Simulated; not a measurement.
# 1T-ZrSSe bilayer (AA) in a perpendicular field

Aim: how the 1T-ZrSSe bilayer (AA) screens a field along its normal, and what the field does to its bands. A positive field points along +c.

Main program and level: unnamed code; plane-wave DFT, PBE-D3(BJ), built-in PAW.

### 1. Set-up

The cell holds 6 atoms: 2 Se, 2 Zr and 2 S. Cell: a = 3.740 Å, b = 3.740 Å, c = 50.355 Å, α = 90.0°, β = 90.0°, γ = 120.0°. Regions: layer 1: 1T-ZrSSe, 3 atoms (1 Se, 1 Zr and 1 S); layer 2: 1T-ZrSSe, 3 atoms (1 Se, 1 Zr and 1 S). Vacuum lies along c.

As a file:

```cif
data_structure
_symmetry_space_group_name_H-M 'P 1'
_symmetry_Int_Tables_number 1
_cell_length_a 3.7400
_cell_length_b 3.7400
_cell_length_c 50.3545
_cell_angle_alpha 90.000
_cell_angle_beta 90.000
_cell_angle_gamma 120.000
_cell_volume 609.98
loop_
_atom_site_label
_atom_site_type_symbol
_atom_site_fract_x
_atom_site_fract_y
_atom_site_fract_z
_atom_site_occupancy
Se1 Se 0.66667 0.33333 0.40413 1
Zr2 Zr 0.00000 0.00000 0.43938 1
S3 S 0.33333 0.66667 0.46971 1
Se4 Se 0.66667 0.33333 0.53029 1
Zr5 Zr 0.00000 0.00000 0.56553 1
S6 S 0.33333 0.66667 0.59587 1
```

### 2. Relaxing the slab

The starting cell is a guess, so the in-plane lattice and the atoms are relaxed first, with the slab cut off from its images along the normal.

input.yaml reads:

```yaml
crystal:
  lattice:
    - [3.74, 0.0, 0.0]
    - [-1.87, 3.2389350102, 0.0]
    - [0.0, 0.0, 50.3545155593]
  atoms:
    - { symbol: Se, position: [0.6666666667, 0.3333333333, 0.4041345602] }
    - { symbol: Zr, position: [0.0, 0.0, 0.4393782857] }
    - { symbol: S, position: [0.3333333333, 0.6666666667, 0.469714732] }
    - { symbol: Se, position: [0.6666666667, 0.3333333333, 0.530285268] }
    - { symbol: Zr, position: [0.0, 0.0, 0.5655289935] }
    - { symbol: S, position: [0.3333333333, 0.6666666667, 0.5958654398] }
  periodic: [true, true, false]
kpoints:
  mp_grid: { grid: [12, 12, 1] }
hamiltonian:
  xc: pbe
  dispersion: d3bj
scf:
  occupations: { method: fermi_dirac, width: 0.05 }
  convergence: { dr2_threshold: 1.0e-09 }
relax:
  f_tol: 0.004
  max_steps: 90
  cell: {}
output:
  write_potential: true
  write_density: true
  volumetric_format: npy
```

Launch:

```console
$ dft run input.yaml --threads 2 --pin off --max-ram 3072MiB --backend cpu --events-out ev --progress --plain --runs-dir out
```

Numbers of over 12 decimals in the logs are rounded to 6 here.

What it wrote:

```text
Warning: relax.cell: scf.convergence.dr2_threshold = 1e-9 eV is looser than the 1.55319706994e-10 eV advised for a relaxation that steers and ends on the stress (1e-10 eV for each atom of the cell: 6, times the square of relax.cell.stress_2d_tol = 0.05 N/m over 19.7 Å (the atoms' height at the walk's start and 5 Å past either face), 2.544e-2 GPa, over a crystal's default 0.05). What an SCF threshold leaves in a stress goes as its square root, and in the free energy as the threshold itself, and one threshold admits the most on a small cell: [figures from the program's tests cut] Set scf.convergence.dr2_threshold to 1.55319706994e-10 eV or tighter. [rest of the remark cut]
Engine: dft, x86_64-unknown-linux-gnu
Pseudopotentials: kind: paw
Pseudopotential: Se, paw, valence charge 16, recommended cutoff 420 eV (normal), Se.paw
Pseudopotential: Zr, paw, valence charge 12, recommended cutoff 420 eV (normal), Zr.paw
Pseudopotential: S, paw, valence charge 6, recommended cutoff 420 eV (normal), S.paw
Functional definition: PBE
  parameter kappa = 0.804
  parameter beta = 0.066725
  exchange = pbe_x(kappa = kappa, mu = beta*pi^2/3)
  correlation = pbe_c(beta = beta)
Crystal: 6 atoms, lattice volume = 609.975 Å³
Basis set: ecut = 420 eV, 11965 PW (Γ), exchange–correlation on 50×50×720 points (8 copies of the dense FFT grid, shifted against one another)
Bands: 41, of which v1, the nominal top of the filled ones, is band 34 counted from 1 (33 counted from 0)
Symmetry: 6 space group operations
Space group: P3m1 (ITA 156), of the structure as read, at distance tolerance 8.5e-5 Å
k-points: 19 of 144 (time reversal used)
Non-local potential: Se, projectors of the file, l = 0: 2, l = 1: 2, l = 2: 3, l = 3: 1
Non-local potential: Zr, projectors of the file, l = 0: 3, l = 1: 2, l = 2: 2, l = 3: 2
Non-local potential: S, projectors of the file, l = 0: 2, l = 1: 2, l = 2: 2
PAW form: soft (Blöchl's): semilocal exchange-correlation on the pseudo side does not see the compensation charge
PAW one-centre angular grid: Se, 590 points (default); XC on 64 Gauss nodes
PAW one-centre angular grid: Zr, 590 points (default); XC on 64 Gauss nodes
PAW one-centre angular grid: S, 110 points (default); XC on 64 Gauss nodes
Initial density: superposition of atomic densities (neutral atoms: chi_scale 0, normalization atom), corrected by the library's trained network
Initial wavefunctions: pseudopotential atomic-orbital guess
Functional: x = pbe(κ = 0.804, μ = 0.219515), c = pbe(β = 0.066725)
SCF iter   1: F=—  HF=-21120.110615 eV  |F-HF|=—  |Δ(HF+E_count)|=         —  Δρ=9.43e-4  dr2=4.80e-2  ethr=1.77e-3  ⟨swp⟩=11.8  Hψ=4202  notcnv=0  defer=4
preconditioner: auto → LDOS  [insulator: Δε(μ)=0.235 eV  Ē_g=6.974 eV  σ=0.050 eV  W_gap=0.81  n_scr=30 (ndim 8)  ℏωp=8.5 eV  f_vac=0.737  D(μ)=0.15/eV (n_scr^D=2)  ε∞_Penn≈2.5  β→1.0]
SCF iter   2: F=—  HF=-21120.140833 eV  |F-HF|=—  |Δ(HF+E_count)|=   3.02e-2  Δρ=2.34e-3  dr2=3.56e-1  ethr=7.06e-5  ⟨swp⟩=3.8  Hψ=1836  notcnv=0  defer=16
SCF iter   3: F=—  HF=-21120.109481 eV  |F-HF|=—  |Δ(HF+E_count)|=   3.14e-2  Δρ=7.58e-4  dr2=2.41e-2  ethr=7.06e-5  ⟨swp⟩=3.3  Hψ=1375  notcnv=0  defer=16
SCF iter   4: F=—  HF=-21120.106498 eV  |F-HF|=—  |Δ(HF+E_count)|=   2.98e-3  Δρ=1.39e-4  dr2=9.54e-4  ethr=3.54e-5  ⟨swp⟩=2.5  Hψ=1101  notcnv=0  defer=16
SCF iter   5: F=—  HF=-21120.106613 eV  |F-HF|=—  |Δ(HF+E_count)|=   1.15e-4  Δρ=8.44e-5  dr2=2.57e-4  ethr=1.40e-6  ⟨swp⟩=3.0  Hψ=1226  notcnv=0  defer=16
SCF iter   6: F=—  HF=-21120.106608 eV  |F-HF|=—  |Δ(HF+E_count)|=   5.49e-6  Δρ=2.93e-5  dr2=1.77e-5  ethr=3.78e-7  ⟨swp⟩=2.9  Hψ=1141  notcnv=0  defer=16
SCF iter   7: F=—  HF=-21120.106588 eV  |F-HF|=—  |Δ(HF+E_count)|=   1.98e-5  Δρ=1.18e-5  dr2=2.91e-6  ethr=2.60e-8  ⟨swp⟩=3.3  Hψ=1311  notcnv=0  defer=16
SCF iter   8: F=—  HF=-21120.106635 eV  |F-HF|=—  |Δ(HF+E_count)|=   4.69e-5  Δρ=5.36e-6  dr2=8.84e-7  ethr=4.28e-9  ⟨swp⟩=3.3  Hψ=1548  notcnv=0  defer=16
SCF iter   9: F=—  HF=-21120.106635 eV  |F-HF|=—  |Δ(HF+E_count)|=   1.33e-7  Δρ=2.30e-6  dr2=1.42e-7  ethr=1.30e-9  ⟨swp⟩=2.5  Hψ=1099  notcnv=0  defer=16
SCF iter  10: F=—  HF=-21120.106635 eV  |F-HF|=—  |Δ(HF+E_count)|=   2.10e-7  Δρ=1.09e-6  dr2=8.66e-8  ethr=2.10e-10  ⟨swp⟩=2.9  Hψ=1537  notcnv=0  defer=16
SCF iter  11: F=—  HF=-21120.106635 eV  |F-HF|=—  |Δ(HF+E_count)|=   1.78e-8  Δρ=6.71e-7  dr2=3.35e-9  ethr=1.27e-10  ⟨swp⟩=2.5  Hψ=990  notcnv=0  defer=16
SCF iter  12: F=—  HF=-21120.106635 eV  |F-HF|=—  |Δ(HF+E_count)|=   3.02e-8  Δρ=2.00e-7  dr2=2.23e-9  ethr=1.47e-12  ⟨swp⟩=11.9  Hψ=5751  notcnv=0
SCF iter  13: F=-21120.106635 eV  HF=-21120.106635 eV  |F-HF|=1.78e-10  |Δ(HF+E_count)|=  1.78e-10  Δρ=8.87e-8  dr2=2.52e-10  ethr=1.47e-12  ⟨swp⟩=7.6  Hψ=4775  notcnv=0
SCF 1 converged in 13 iterations: F = -21120.106635 eV  dr2 = 2.52e-10
  greatest PAW one-centre occupation: 1.000 electrons in one spin orbital (limit 2), on the Se atom at site 3 (counted from 0), in its partial waves of l = 2
relax step   1: F+E_penalty+E_count = -21120.10663479 eV  Δ(F+E_penalty+E_count) = +0.000e0 eV  max|allowed force component| = 1.393e0 eV/Å  Δτ_max = 0.0000 Å  P = -7.673 N/m  Ω = 609.975 Å³  fix = [c, alpha, beta]  reactions: c -0.000 N/m  (13 SCF iters, accepted)
Crystal: 6 atoms, lattice volume = 600.105 Å³
Basis set: ecut = 420 eV, 11809 PW (Γ), exchange–correlation on 50×50×720 points (8 copies of the dense FFT grid, shifted against one another)
Initial density: handed on by an earlier stage of this run
Initial wavefunctions: those handed on with the density
iter 1 solved again at ethr=8.03e-4 eV; its pass at ethr=3.10e-3 eV (dr2=5.46e-1 eV) is discarded
SCF iter   1: F=—  HF=-21120.573326 eV  |F-HF|=—  |Δ(HF+E_count)|=         —  Δρ=5.07e-3  dr2=6.01e-1  ethr=8.03e-4  ⟨swp⟩=2.0  Hψ=5287  notcnv=0
eigensolver tolerance schedule calibrated: the retry pair's looser diagonalisation under-reported the residual by θ = 0.09 (0.16/decade); ethr = c·dr2/N_el runs at the constant in force after the calibration composes with the one it found (an armed cap, an earlier calibration), c = 4.1e-2
preconditioner: auto → Resta (q_TF=auto, 1.898 Å⁻¹)  ε∞=2.4  [insulator: Δε(μ)=0.634 eV  Ē_g=7.323 eV  σ=0.050 eV  W_gap=1.00  n_scr=30 (ndim 8)  ℏωp=8.6 eV  f_vac=0.745  D(μ)=0.00/eV (n_scr^D=0)  ε∞_Penn≈2.4  vacuum switching on, ρ_ref=3.9e-3 e/Å³]
SCF iter   2: F=—  HF=-21120.475144 eV  |F-HF|=—  |Δ(HF+E_count)|=   9.82e-2  Δρ=2.96e-3  dr2=1.13e-1  ethr=3.64e-4  ⟨swp⟩=6.5  Hψ=1697  notcnv=0  defer=1
[...]
SCF iter   7: F=—  HF=-21120.552666 eV  |F-HF|=—  |Δ(HF+E_count)|=   2.56e-5  Δρ=4.34e-5  dr2=1.87e-5  ethr=4.75e-7  ⟨swp⟩=2.3  Hψ=944  notcnv=0  defer=11
SCF iter   8: F=—  HF=-21120.552662 eV  |F-HF|=—  |Δ(HF+E_count)|=   3.93e-6  Δρ=8.71e-6  dr2=6.68e-7  ethr=2.75e-8  ⟨swp⟩=3.1  Hψ=1361  notcnv=0  defer=11
SCF iter   9: F=—  HF=-21120.552716 eV  |F-HF|=—  |Δ(HF+E_count)|=   5.31e-5  Δρ=2.59e-6  dr2=5.46e-8  ethr=9.82e-10  ⟨swp⟩=3.0  Hψ=1570  notcnv=0  defer=11
SCF iter  10: F=—  HF=-21120.552716 eV  |F-HF|=—  |Δ(HF+E_count)|=   5.33e-8  Δρ=1.44e-6  dr2=3.78e-8  ethr=8.03e-11  ⟨swp⟩=3.2  Hψ=1595  notcnv=0  defer=11
SCF iter  11: F=—  HF=-21120.552716 eV  |F-HF|=—  |Δ(HF+E_count)|=   2.11e-9  Δρ=4.21e-7  dr2=1.41e-9  ethr=5.55e-11  ⟨swp⟩=2.7  Hψ=1128  notcnv=0  defer=11
SCF iter  12: F=-21120.552716 eV  HF=-21120.552716 eV  |F-HF|=5.20e-10  |Δ(HF+E_count)|=   2.51e-9  Δρ=1.70e-7  dr2=5.34e-10  ethr=1.47e-12  ⟨swp⟩=11.2  Hψ=5439  notcnv=0
SCF 3 converged in 12 iterations: F = -21120.552716 eV  dr2 = 5.34e-10
relax step   3: F+E_penalty+E_count = -21120.55271563 eV  Δ(F+E_penalty+E_count) = -1.015e-1 eV  max|allowed force component| = 7.582e-2 eV/Å  Δτ_max = 0.1904 Å  P = -0.667 N/m  Ω = 597.338 Å³  energy of the carried Pulay correction = +2.552e-4 eV  fix = [c, alpha, beta]  reactions: c -0.000 N/m  (12 SCF iters, accepted)
[...]
relax step   4: F+E_penalty+E_count = -21120.54529358 eV  Δ(F+E_penalty+E_count) = +7.422e-3 eV  max|allowed force component| = 1.746e-1 eV/Å  Δτ_max = 0.1929 Å  P = +0.072 N/m  Ω = 594.122 Å³  energy of the carried Pulay correction = +3.210e-4 eV  fix = [c, alpha, beta]  (13 SCF iters, rejected (line search))
[...]
relax step   5: F+E_penalty+E_count = -21120.55911290 eV  Δ(F+E_penalty+E_count) = -6.397e-3 eV  max|allowed force component| = 2.385e-2 eV/Å  Δτ_max = 0.0432 Å  P = -0.178 N/m  Ω = 595.613 Å³  energy of the carried Pulay correction = +2.904e-4 eV  fix = [c, alpha, beta]  reactions: c -0.000 N/m  (12 SCF iters, accepted)
[...]
relax step   6: F+E_penalty+E_count = -21120.56169716 eV  Δ(F+E_penalty+E_count) = -2.584e-3 eV  max|allowed force component| = 5.926e-3 eV/Å  Δτ_max = 0.0466 Å  P = +0.022 N/m  Ω = 594.483 Å³  energy of the carried Pulay correction = +3.136e-4 eV  fix = [c, alpha, beta]  reactions: c +0.000 N/m  (12 SCF iters, accepted)
[...]
relax step   7: F+E_penalty+E_count = -21120.56170643 eV  Δ(F+E_penalty+E_count) = -9.269e-6 eV  max|allowed force component| = 2.064e-3 eV/Å  Δτ_max = 0.0038 Å  P = -0.020 N/m  Ω = 594.976 Å³  energy of the carried Pulay correction = +3.034e-4 eV  fix = [c, alpha, beta]  reactions: c -0.000 N/m  (8 SCF iters, accepted)
Initial wavefunctions: pseudopotential atomic-orbital guess (no wavefunctions were taken with the density)
iter 1 solved again at ethr=7.28e-8 eV; its pass at ethr=3.10e-3 eV (dr2=4.95e-5 eV) is discarded
SCF iter   1: F=—  HF=-21120.561267 eV  |F-HF|=—  |Δ(HF+E_count)|=         —  Δρ=1.06e-5  dr2=8.46e-8  ethr=7.28e-8  ⟨swp⟩=5.6  Hψ=7951  notcnv=0
SCF iter   2: F=—  HF=-21120.561361 eV  |F-HF|=—  |Δ(HF+E_count)|=   9.42e-5  Δρ=5.48e-6  dr2=3.55e-8  ethr=1.24e-10  ⟨swp⟩=4.3  Hψ=2205  notcnv=0
SCF iter   3: F=—  HF=-21120.561361 eV  |F-HF|=—  |Δ(HF+E_count)|=   6.23e-8  Δρ=2.17e-6  dr2=7.61e-8  ethr=5.22e-11  ⟨swp⟩=3.3  Hψ=1494  notcnv=0
SCF iter   4: F=—  HF=-21120.561361 eV  |F-HF|=—  |Δ(HF+E_count)|=   2.02e-9  Δρ=1.06e-6  dr2=6.79e-9  ethr=5.22e-11  ⟨swp⟩=2.5  Hψ=1020  notcnv=0
SCF iter   5: F=-21120.561361 eV  HF=-21120.561361 eV  |F-HF|=1.31e-9  |Δ(HF+E_count)|=   2.03e-9  Δρ=3.86e-7  dr2=4.31e-10  ethr=1.47e-12  ⟨swp⟩=14.2  Hψ=6567  notcnv=0
SCF 8 converged in 5 iterations: F = -21120.561361 eV  dr2 = 4.31e-10
relax step   8: F+E_penalty+E_count = -21120.56136121 eV  Δ(F+E_penalty+E_count) = +3.452e-4 eV  max|allowed force component| = 2.085e-3 eV/Å  Δτ_max = 0.0000 Å  P = -0.019 N/m  Ω = 594.976 Å³  fix = [c, alpha, beta]  reactions: c -0.000 N/m  stress off target by 1.87e-2 N/m on what of the cell is left free  SCF on the basis re-selected at this cell (its energy is not comparable with the rows above)  (5 SCF iters)
basis re-selected at this cell: Δ(F+E_penalty+E_count) = +3.452e-4 eV, ΔP = +0.002 N/m vs the last step (what re-selecting the basis moved, of the pressure what is left beyond the Pulay correction that the steps carried, after the strain that the cell walked since its last selection, with what the two solves' SCF thresholds leave and, on support functions, any second-order correction that the steps lacked; it is no m [...]
WARN: The output density's exchange-correlation potential varies sharply where the density is thin. Do not read a vacuum level from v_tot or v_xc, or from such a field of the output density. On a cell that repeats whose density bears no net charge and no dipole along the vacuum's axis use v_es (v_loc + v_h of the components); under efield.dipole_correction with no amplitude use v_es + v_field, which holds any externa [...]
SCF converged after 5 iterations
Free energy (F): -21120.561361 eV
Harris-Foulkes:  -21120.561361 eV  (|F-HF|=1.31e-9)
Internal energy: -21120.561181 eV  (E = F + TS)
E sigma→0 (E₀):  -21120.561271 eV
Entropy (-TS):   -0.000180 eV (-0.030 meV/atom)
Fermi energy:    -5.519823 eV
--- Per-component energies (eV) ---
  E_band       = -2008.395128
  E_kinetic    = 1117.905097
  E_local      = -322063.620075  (includes V_loc(G=0)·N_el)
  E_nonlocal   = -979.300250
  E_hartree    = 160201.166017
  E_xc         = -728.400963
  E_vxc        = -756.060850  (∫ρ·V_xc dr)
  E_paw        = -10929.195726  (= ΣΔE_a)
  E_vpaw       = 270.350401  (= ΣTr[D̂ρ^β])
  E_aug_tail   = -0.001127  (compensation charges beyond the density's cutoff)
  E_ewald      = 152262.794887
  E_disp       = -1.909041  (pairwise vdW)
  E_smearing   = -0.000180  (= −TS)
  E_closure    = -0.000000  (closes the sum)
  Σ components = -21120.561361   (vs F -21120.561361, Δ=0.00e0)
--- Forces (eV/Å), atoms counted from 1 ---
  atom   1  Se    -0.00000000     0.00000000    -0.00161003
  atom   2  Zr     0.00000000     0.00000000     0.00208375
  atom   3  S      0.00000000    -0.00000000    -0.00002592
  atom   4  Se    -0.00000000     0.00000000    -0.00206511
  atom   5  Zr     0.00000000     0.00000000     0.00196094
  atom   6  S      0.00000000    -0.00000000    -0.00035224
  max |Σ_I F_I| component: 8.60e-6 eV/Å
--- 2D stress c σ (N/m, compression-positive) ---
       -0.018681       0.000000      -0.000000
       -0.000000      -0.018681      -0.000000
       -0.000000      -0.000000      -0.000000
  P = ½ c Tr σ = -0.0187 N/m
--- Band table (eV; the first three rows and the last of 19) ---
  k-point 0: bands = [... 30 lower, -5.8720, -5.8720, -5.7590, -5.7590, -4.5592, -4.5592, -4.5343, -4.5343, ... 3 higher]
  k-point 1: bands = [... 30 lower, -6.3566, -6.2093, -6.1160, -5.9918, -4.4895, -4.4591, -4.2855, -4.2572, ... 3 higher]
  k-point 2: bands = [... 30 lower, -6.7905, -6.5092, -6.3754, -6.2638, -4.5833, -4.5704, -3.7992, -3.7798, ... 3 higher]
  k-point 18: bands = [... 30 lower, -7.9234, -7.8883, -7.8174, -7.6251, -3.7738, -3.7469, -3.3978, -3.2336, ... 3 higher]
  the weakly bound empty levels are not read free of the cell's end (no_gap_told)
--- Relaxed structure (7 steps of the walk, 6 accepted, 1 SCFs on fresh bases) ---
  F+E_penalty+E_count = -21120.56136121 eV   max|allowed force component| = 2.085e-3 eV/Å   (the final SCF, on the basis selected at the relaxed cell)
  cell:  # Å, volume = 594.9765 Å³
    - [3.693732, 0.0, 0]
    - [-1.846866, 3.198866, 0]
    - [0, 0, 50.3545155593]
  atoms:
    - { symbol: Se, position: [0.666667, 0.333333, 0.411033] }
    - { symbol: Zr, position: [7.618835018528285e-18, 0, 0.443792] }
    - { symbol: S, position: [0.333333, 0.666667, 0.471652] }
    - { symbol: Se, position: [0.666667, 0.333333, 0.528387] }
    - { symbol: Zr, position: [-7.70270199721452e-18, 0, 0.561066] }
    - { symbol: S, position: [0.333333, 0.666667, 0.588977] }
```

Run time: 8.1 min. Hardware: 2 threads of Intel Xeon at 2.50GHz (Skylake/Cascade Lake), shared host; peak memory 0.98 GiB; 16 min of CPU time.

The steps of the relaxation:

| step | energy less that of the first step (eV) | largest force component (eV/Å) | volume (Å³) |
| --- | --- | --- | --- |
| 1 | 0.0000 | 1.3932 | 609.98 |
| 2 | -0.3446 | 0.7177 | 600.11 |
| 3 | -0.4461 | 0.0758 | 597.34 |
| 4 | -0.4387 | 0.1746 | 594.12 |
| 5 | -0.4525 | 0.0238 | 595.61 |
| 6 | -0.4551 | 0.0059 | 594.48 |
| 7 | -0.4551 | 0.0021 | 594.98 |
| 8* | -0.4547 | 0.0021 | 594.98 |

Relaxation steps marked * repeat the geometry before them on a plane-wave basis chosen anew for their cell, so energy and pressure can jump there. Relaxation step 4 was tried and not accepted.

The run keeps the 6 symmetry operations that it works with, so distortions that break them were not tested.

| cell as run | before | after | change |
| --- | --- | --- | --- |
| a (Å) | 3.740 | 3.694 | -1.2 % |
| b (Å) | 3.740 | 3.694 | -1.2 % |

The atoms that moved most (Å, along periodic axes as changes of fractional coordinates times the final cell, across vacuum about the mean position):

| atom | dx | dy | dz | length |
| --- | --- | --- | --- | --- |
| Se1 | 0.000 | 0.000 | 0.347 | 0.347 |
| S6 | 0.000 | 0.000 | -0.347 | 0.347 |
| Zr5 | 0.000 | 0.000 | -0.225 | 0.225 |
| Zr2 | 0.000 | 0.000 | 0.222 | 0.222 |
| S3 | 0.000 | 0.000 | 0.098 | 0.098 |
| Se4 | 0.000 | 0.000 | -0.096 | 0.096 |

The relaxed structure:

```xyz
6
Lattice="3.6937 0.0000 0.0000 -1.8469 3.1989 0.0000 0.0000 0.0000 50.3545" Properties=species:S:1:pos:R:3
Se    1.8469    1.0663   20.6974
Zr    0.0000    0.0000   22.3470
S     0.0000    2.1326   23.7498
Se    1.8469    1.0663   26.6066
Zr    0.0000    0.0000   28.2522
S     0.0000    2.1326   29.6577
```

This step gave:

```yaml
energy_at_zero_smearing: -21120.5613 eV
```

The lattice constant a goes from 3.740 to 3.694 Å.

[end of part 1 of 2]

[Logs are printed without paths, hosts, clocks, repeated set-up lines and the standing remarks that a program may print on its own settings, such as how far it seeks lower states.]

[Hosts, paths, dates, database ids (printed as entryN), source tags and the programs' standing remarks are cut or masked in the printed files.]

[Maps of the electrostatic potential energy from the program leave out the sawtooth potential of an applied field or a dipole correction, so their vacuum need not be flat; planar profiles and work functions include it.]
